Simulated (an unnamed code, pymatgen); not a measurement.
## Powder pattern of HfN2

Space group P6/mmm (no. 191), a = 3.4540 Å, c = 2.9174 Å.

```
site  atom    x    y    z
  1a    Hf    0    0    0
  2d     N  2/3  1/3  1/2
```

A made-up structure: cell and coordinates come from a PBE relaxation of a made-up starting structure.

Give the powder pattern for neutrons of λ = 1.494 Å, 2θ from 0° to 120° (lines of intensity 1 or more; no thermal factor).

| 2θ (°) | d (Å) | I | hkl |
| --- | --- | --- | --- |
| 29.672 | 2.9174 | 13.1 | 001 |
| 41.914 | 2.0885 | 100.0 | 101 |
| 51.257 | 1.7270 | 84.9 | 110 |
| 60.350 | 1.4861 | 22.8 | 111 |
| 61.608 | 1.4587 | 21.2 | 002 |
| 68.286 | 1.3309 | 45.8 | 201 |
| 84.184 | 1.1144 | 85.9 | 112 |
| 90.241 | 1.0542 | 67.4 | 211 |
| 97.038 | 0.9971 | 38.5 | 300 |
| 100.376 | 0.9725 | 2.2 | 003 |
| 104.694 | 0.9435 | 13.0 | 301 |
| 107.748 | 0.9248 | 31.1 | 103 |
| 119.783 | 0.8635 | 38.2 | 220 |

The strongest lines are 101 at 41.91°, 112 at 84.18° and 110 at 51.26°. Calculated with pymatgen: kinematic powder neutron diffraction, constant wavelength, bound coherent scattering lengths of natural elements, Lorentz factor 1/(sin² θ cos θ), nuclear scattering alone.

Intensity goes as |F|² × multiplicity × Lorentz factor, with F = Σ b exp(−B s²) × Σ exp 2πi(hx + ky + lz) over the elements, s = sin θ/λ (b in fm):

| hkl | s (Å⁻¹) | Hf: b·T × phase sum | N: b·T × phase sum | abs F | m | L | I |
| --- | --- | --- | --- | --- | --- | --- | --- |
| 101 | 0.239 | 7.70 × (1.00) | 9.36 × (1.00) | 17.1 | 12 | 8.4 | 100.0 |
| 112 | 0.449 | 7.70 × (1.00) | 9.36 × (2.00) | 26.4 | 12 | 3.0 | 85.9 |
| 201 | 0.376 | 7.70 × (1.00) | 9.36 × (1.00) | 17.1 | 12 | 3.8 | 45.8 |

For 101, |F| is 65 % of what all atoms in phase would give; for 101 it is 65 %.

Wall times of the underlying runs (HfN2), all on 4 threads of Intel Xeon Platinum 8375C at 2.90GHz (Ice Lake), shared host:

| program | run | level | atoms | k-mesh | cutoff | wall time |
| --- | --- | --- | --- | --- | --- | --- |
| pymatgen | neutron powder pattern | – | – | – | – | 1.8 s |
| unnamed code | cell relaxation | PBE | 3 | 9×9×8 | 420 eV | 9.1 s |

[Logs are printed without paths, hosts, clocks, repeated set-up lines and the standing remarks that a program may print on its own settings, such as how far it seeks lower states.]

[A formula made up here can match a known compound.]
